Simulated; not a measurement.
# Is the response still linear at 0.5 V/Å? 1T-GeS2 bilayer, AB

The dipole of a slab grows in proportion to a weak field along its normal. Does the weak-field slope carry to a strong field?

Set-up. Plane waves with PAW datasets (the program's set soft_2), PBE-D3(BJ); atoms held at their relaxed places, 18 Å of vacuum, dipole correction, cell area 10.09 Å², 18×18 k-points, smearing 0.05 eV. Without field the slab has a gap of 0.52 eV.

| run | field (V/Å) | dipole (e·Å) |
| --- | --- | --- |
| run 1 | −0.10 | −0.05345 |
| run 2 | 0.00 | 0.00000 |
| run 3 | 0.10 | 0.05345 |
| run 4 | 0.50 | ? |

**Question.** What value belongs in the row marked “?”, and how far can the other rows tell?

A least-squares line through the 3 rows shown has slope 0.534500 and intercept 0.000000; no row lies more than 0.00001 e·Å off it. A perfect conductor with that slope would be 180.95 × 0.53450 / 10.09 = 9.59 Å thick. At 0.50 it gives 0.534500 × 0.50 + 0.000000 = 0.26725 e·Å, beyond the rows fitted. Rounding and scatter of the rows alone allow about ±0.00002 e·Å there.

The run itself gives 0.27211 e·Å: a miss of +0.00486 e·Å. That is 1.8 % of the induced dipole, a small departure from the straight line; meanwhile the gap has gone from 0.52 eV to 0.20 eV.

**Limits.** Ions are held, so this is the electronic response. Of the series that stay linear within 1 %, this collection keeps about one in seven, and it keeps all that bend.

Wall times in the study that this comes from, which may hold more runs than are used here (GeS2, 6 atoms, cutoff 420 eV), all on 4 threads of Intel Xeon Platinum 8488C (Sapphire Rapids), shared host:

| run | level | k-mesh | runs | wall time |
| --- | --- | --- | --- | --- |
| cell relaxation | PBE-D3(BJ) | 12×12×1 | 1 | 45 s |
| SCF, bands and DOS | PBE-D3(BJ) | 18×18×1 | 2 | 21 to 22 s each |
| SCF and bands | PBE-D3(BJ) | 18×18×1 | 3 | 13 s each |
| SCF and bands | PBE, spin-orbit | 12×12×1 | 2 | 43 to 44 s each |
